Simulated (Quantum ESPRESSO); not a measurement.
# F-CC-F chair, 1 layer, stepped through the field along the normal, part 2 of 4

Wanted: a table for F-CC-F chair, 1 layer against the field along the normal, and what can be fitted to it.

Quantum ESPRESSO 7.5; plane-wave DFT, PBE, GBRV ultrasoft pseudopotentials.

So far. Step 2 (Relaxing cell and ions of the reference):  The last row is no step: it is a fresh SCF in the final cell with a new plane-wave basis, -1 meV from the row before.

### Step 3. SCF with pw.x, 0 V/Å

The self-consistent run of this member.

Level of this step: plane-wave DFT, PBE, GBRV ultrasoft pseudopotentials (Quantum ESPRESSO 7.5).

Input file m0.scf.in:

```
&control
  prefix = 'm0.scf'
  outdir = './out'
  pseudo_dir = './pseudo'
  calculation = 'scf'
  tprnfor = .true.
  tefield = .true.
  dipfield = .true.
/
&system
  ibrav = 0
  nat = 4
  ntyp = 2
  ecutwfc = 40
  ecutrho = 200
  occupations = 'smearing'
  smearing = 'fd'
  degauss = 0.002
  edir = 3
  emaxpos = 0.97
  eopreg = 0.04
  eamp = 0.0
  nbnd = 17
/
&electrons
  conv_thr = 1e-09
  mixing_beta = 0.4
  electron_maxstep = 120
  mixing_mode = 'plain'
/
ATOMIC_SPECIES
  F   18.9984  f_pbe_v1.4.uspp.F.UPF
  C   12.0110  c_pbe_v1.2.uspp.F.UPF
CELL_PARAMETERS angstrom
  2.59802602700000 0.00000000000000 0.00000000000000
  -1.29901301400000 2.24995653900000 0.00000000000000
  0.00000000000000 0.00000000000000 20.16666666700000
ATOMIC_POSITIONS crystal
  F   0.666666666700 0.333333333300 0.419481386700
  C   0.666666666700 0.333333333300 0.487883030800
  C   0.333333333300 0.666666666700 0.512116969200
  F   0.333333333300 0.666666666700 0.580518613300
K_POINTS automatic
  12 12 1 0 0 0
```

Started as:

```bash
$ OMP_NUM_THREADS=1 mpirun -n 4 pw.x -nk 4 -in m0.scf.in > m0.scf.out
```

Output:

```text
[banner, memory and clock lines left out]
Program PWSCF v.7.5 starts
[citation notice left out]

[...]
bravais-lattice index     =            0
     lattice parameter (alat)  =       4.9096  a.u.
     unit-cell volume          =     795.5150 (a.u.)^3
     number of atoms/cell      =            4
     number of atomic types    =            2
     number of electrons       =        22.00
     number of Kohn-Sham states=           17
     kinetic-energy cutoff     =      40.0000  Ry
     charge density cutoff     =     200.0000  Ry
     scf convergence threshold =      1.0E-09
     mixing beta               =       0.4000
     number of iterations used =            8  plain     mixing
     Exchange-correlation= SLA  PW   PBE  PBE
                           (   1   4   3   4   0   0   0)

[...]
PseudoPot. # 1 for F  read from file:
     ./pseudo/f_pbe_v1.4.uspp.F.UPF
     Pseudo is Ultrasoft, Zval =  7.0
     Generated by new atomic code, or converted to UPF format
     Using radial grid of  799 points,  4 beta functions with:
                l(1) =   0
                l(2) =   0
                l(3) =   1
                l(4) =   1
     Q(r) pseudized with  8 coefficients,  rinner =    0.950   0.950   0.950

     PseudoPot. # 2 for C  read from file:
     ./pseudo/c_pbe_v1.2.uspp.F.UPF
     Pseudo is Ultrasoft + core correction, Zval =  4.0
     Generated by new atomic code, or converted to UPF format
     Using radial grid of  721 points,  4 beta functions with:
                l(1) =   0
                l(2) =   0
                l(3) =   1
                l(4) =   1
     Q(r) pseudized with  8 coefficients,  rinner =    1.100   1.100   1.100

     atomic species   valence    mass     pseudopotential
     F                 7.00    18.99840     F ( 1.00)
     C                 4.00    12.01100     C ( 1.00)

     No symmetry found

[...]
number of k points=    74  Fermi-Dirac smearing, width (Ry)=  0.0020
[...]
Dense  grid:    37815 G-vectors     FFT dimensions: (  24,  24, 180)

     Smooth grid:    27093 G-vectors     FFT dimensions: (  20,  20, 160)

     Initial potential from superposition of free atoms

     starting charge      21.9999, renormalised to      22.0000

     negative rho (up, down):  4.316E-04 0.000E+00

     Adding external electric field

     Computed dipole along edir(3) :
        Dipole                0.0000 Ry au,          0.0000 Debye
        Dipole field          0.0000 Ry au,

        Potential amp.       -0.0000 Ry
        Total length         36.5851 bohr

     Starting wfcs are   16 randomized atomic wfcs +    1 random wfcs

     per-process dynamical memory:    41.8 Mb

     Self-consistent Calculation

     iteration #  1     ecut=    40.00 Ry     beta= 0.40
     Davidson diagonalization with overlap
     ethr =  1.00E-02,  avg # of iterations =  7.0

     Threshold (ethr) on eigenvalues was too large:
     Diagonalizing with lowered threshold

     Davidson diagonalization with overlap
     ethr =  9.34E-04,  avg # of iterations =  2.2

     negative rho (up, down):  2.267E-04 0.000E+00

     Adding external electric field

     Computed dipole along edir(3) :
        Dipole                0.0000 Ry au,          0.0000 Debye
        Dipole field          0.0000 Ry au,

        Potential amp.       -0.0000 Ry
        Total length         36.5851 bohr

     total energy              =    -120.11858662 Ry
     estimated scf accuracy    <       0.20410899 Ry

     iteration #  2     ecut=    40.00 Ry     beta= 0.40
[...]
negative rho (up, down):  1.598E-04 0.000E+00

[...]
Dipole               -0.0000 Ry au,         -0.0000 Debye
[...]
total energy              =    -120.12897440 Ry
     estimated scf accuracy    <       0.04301194 Ry

     iteration #  3     ecut=    40.00 Ry     beta= 0.40
[...]
negative rho (up, down):  2.270E-04 0.000E+00

[...]
Dipole                0.0000 Ry au,          0.0000 Debye
[...]
total energy              =    -120.12979318 Ry
     estimated scf accuracy    <       0.00942715 Ry

     iteration #  4     ecut=    40.00 Ry     beta= 0.40
[...]
negative rho (up, down):  2.272E-04 0.000E+00

[...]
Dipole               -0.0000 Ry au,         -0.0000 Debye
[...]
total energy              =    -120.13041063 Ry
     estimated scf accuracy    <       0.00037041 Ry

     iteration #  5     ecut=    40.00 Ry     beta= 0.40
[...]
negative rho (up, down):  2.148E-04 0.000E+00

[...]
Dipole                0.0000 Ry au,          0.0000 Debye
[...]
total energy              =    -120.13045361 Ry
     estimated scf accuracy    <       0.00002451 Ry

     iteration #  6     ecut=    40.00 Ry     beta= 0.40
[...]
negative rho (up, down):  2.181E-04 0.000E+00

[...]
Dipole               -0.0000 Ry au,         -0.0001 Debye
[...]
total energy              =    -120.13045556 Ry
     estimated scf accuracy    <       0.00000380 Ry

     iteration #  7     ecut=    40.00 Ry     beta= 0.40
[...]
negative rho (up, down):  2.225E-04 0.000E+00

[...]
Dipole                0.0001 Ry au,          0.0002 Debye
[...]
total energy              =    -120.13045633 Ry
     estimated scf accuracy    <       0.00000021 Ry

     iteration #  8     ecut=    40.00 Ry     beta= 0.40
[...]
negative rho (up, down):  2.261E-04 0.000E+00

[...]
Dipole               -0.0000 Ry au,         -0.0001 Debye
[...]
total energy              =    -120.13045638 Ry
     estimated scf accuracy    <       0.00000003 Ry

     iteration #  9     ecut=    40.00 Ry     beta= 0.40
[...]
negative rho (up, down):  2.286E-04 0.000E+00

[...]
Dipole               -0.0000 Ry au,         -0.0000 Debye
[...]
total energy              =    -120.13045639 Ry
     estimated scf accuracy    <          8.2E-09 Ry

     iteration # 10     ecut=    40.00 Ry     beta= 0.40
[...]
negative rho (up, down):  2.327E-04 0.000E+00

[...]
Dipole                0.0000 Ry au,          0.0000 Debye
[...]
End of self-consistent calculation

          k = 0.0000 0.0000 0.0000 (  3341 PWs)   bands (ev):

   -29.7325 -29.2296 -20.5522 -13.1509 -10.1574  -8.3940  -8.3940  -7.2133
    -7.2133  -4.2501  -4.2501  -1.1161   3.1359   3.1463   3.1463   3.3741
     3.8019

          k = 0.0000 0.0962 0.0000 (  3331 PWs)   bands (ev):

   -29.6710 -29.1855 -20.4450 -13.0930 -10.2085  -8.8649  -8.5472  -7.3373
    -7.2389  -4.7014  -4.4119  -0.7526   3.1775   3.3644   3.6068   3.6069
     4.0075

[...]
the Fermi energy is    -2.6789 ev

!    total energy              =    -120.13045640 Ry
     estimated scf accuracy    <          1.7E-10 Ry
     smearing contrib. (-TS)   =       0.00000000 Ry
     internal energy E=F+TS    =    -120.13045640 Ry

     The total energy is F=E-TS. E is the sum of the following terms:
     one-electron contribution =   -1124.19288323 Ry
     hartree contribution      =     567.60682698 Ry
     xc contribution           =     -25.86915657 Ry
     ewald contribution        =     462.32475643 Ry
     electric field correction =       0.00000000 Ry

     convergence has been achieved in  10 iterations

     negative rho (up, down):  2.327E-04 0.000E+00

     Forces acting on atoms (cartesian axes, Ry/au):

     atom    1 type  1   force =     0.00000003    0.00000002   -0.00122525
     atom    2 type  2   force =    -0.00000001   -0.00000002   -0.00024120
     atom    3 type  2   force =     0.00000001    0.00000001    0.00023955
     atom    4 type  1   force =    -0.00000003   -0.00000001    0.00122690

     Total force =     0.001767     Total SCF correction =     0.000016

[...]
```

Run time: 12 s. Hardware: 4 MPI ranks of Intel Xeon Platinum 8488C (Sapphire Rapids), shared host; peak memory 0.35 GiB.

Numbers from this step:

| Quantity | Value |
| --- | --- |
| free energy | -1634.4581 eV |
| Fermi energy | -2.679 eV |
| dipole along the normal | 0 e·Å |
| valence top, on the run's zero | -4.250 eV |
| conduction bottom, on the run's zero | -1.116 eV |
| gap by band count | 3.134 eV |

### Step 4. Potential by pp.x, 0 V/Å

plot_num = 11 writes the bare and Hartree potential, from which vacuum levels or, in a crystal, the mean potential are read.

Input file m0.pot.in:

```
&inputpp
  prefix = 'm0.scf'
  outdir = './out'
  filplot = 'm0.pot.dat'
  plot_num = 11
/
```

Started as:

```bash
$ OMP_NUM_THREADS=1 mpirun -n 4 pp.x -in m0.pot.in > m0.pot.out
```

Output:

```text
[banner, memory and clock lines left out]
Program POST-PROC v.7.5 starts

          URL

     ./out/m0.scf.save/

     IMPORTANT: XC functional enforced from input :
     Exchange-correlation= PBE
                           (   1   4   3   4   0   0   0)
     Any further DFT definition will be discarded
     Please, verify this is what you really want

     negative rho (up, down):  2.327E-04 0.000E+00

     Adding external electric field

     Computed dipole along edir(3) :
        Dipole                0.0000 Ry au,          0.0000 Debye
        Dipole field          0.0000 Ry au,

        Potential amp.       -0.0000 Ry
        Total length         36.5851 bohr

     Calling punch_plot, plot_num =  11

     Adding external electric field

     Computed dipole along edir(3) :
        Dipole                0.0000 Ry au,          0.0000 Debye
        Dipole field          0.0000 Ry au,

        Potential amp.       -0.0000 Ry
        Total length         36.5851 bohr

     Writing data to file  m0.pot.dat
     Message from routine chdens:
     namelist plot not found or invalid, exiting
```

Run time: 1.3 s. Hardware: 4 MPI ranks; peak memory 0.09 GiB; 4.3 s of CPU time.

Read from the output:

- slope of the potential above: 5.75e-5 eV/Å
- upper vacuum line continued to the top atoms, over the valence top: 7.877 eV
- slope of the potential below: -3.33e-5 eV/Å
- lower vacuum line continued to the bottom atoms, over the valence top: 7.877 eV
- vacuum level at the upper face over the valence top of the mesh: 7.877 eV
- vacuum level at the lower face over the valence top of the mesh: 7.877 eV

Electrostatic potential energy of an electron, with the sawtooth; zero at the highest filled level of the SCF mesh. The potential energy, planar mean by z:

| z (Å) | potential energy, planar mean (eV) |
| --- | --- |
| 0.0 | 7.88 |
| 0.5 | 7.88 |
| 1.0 | 7.88 |
| 1.5 | 7.88 |
| 2.0 | 7.88 |
| 2.5 | 7.88 |
| 3.0 | 7.88 |
| 3.5 | 7.88 |
| 4.0 | 7.88 |
| 4.5 | 7.88 |
| 5.0 | 7.88 |
| 5.5 | 7.88 |
| 6.0 | 7.88 |
| 6.5 | 7.87 |
| 7.0 | 7.83 |
| 7.5 | 7.44 |
| 8.0 | 3.20 |
| 8.5 | -5.97 |
| 9.0 | -0.372 |
| 9.5 | -8.25 |
| 10.0 | -19.0 |
| 10.5 | -13.0 |
| 11.0 | -0.868 |
| 11.5 | -4.77 |
| 12.0 | -0.754 |
| 12.5 | 6.93 |
| 13.0 | 7.78 |
| 13.5 | 7.87 |
| 14.0 | 7.88 |
| 14.5 | 7.88 |
| 15.0 | 7.88 |
| 15.5 | 7.88 |
| 16.0 | 7.88 |
| 16.5 | 7.88 |
| 17.0 | 7.88 |
| 17.5 | 7.88 |
| 18.0 | 7.88 |
| 18.5 | 7.88 |
| 19.0 | 7.88 |
| 19.5 | 7.88 |
| 20.0 | 7.88 |

(Continued in part 3 of 4.)

[Logs are printed without paths, hosts, clocks, repeated set-up lines and the standing remarks that a program may print on its own settings, such as how far it seeks lower states.]

[Hosts, paths, dates, database ids (printed as entryN), source tags and the programs' standing remarks are cut or masked in the printed files.]

[Maps of the electrostatic potential energy from the unnamed code leave out the sawtooth potential of an applied field or a dipole correction, so their vacuum need not be flat; planar profiles and work functions include it.]
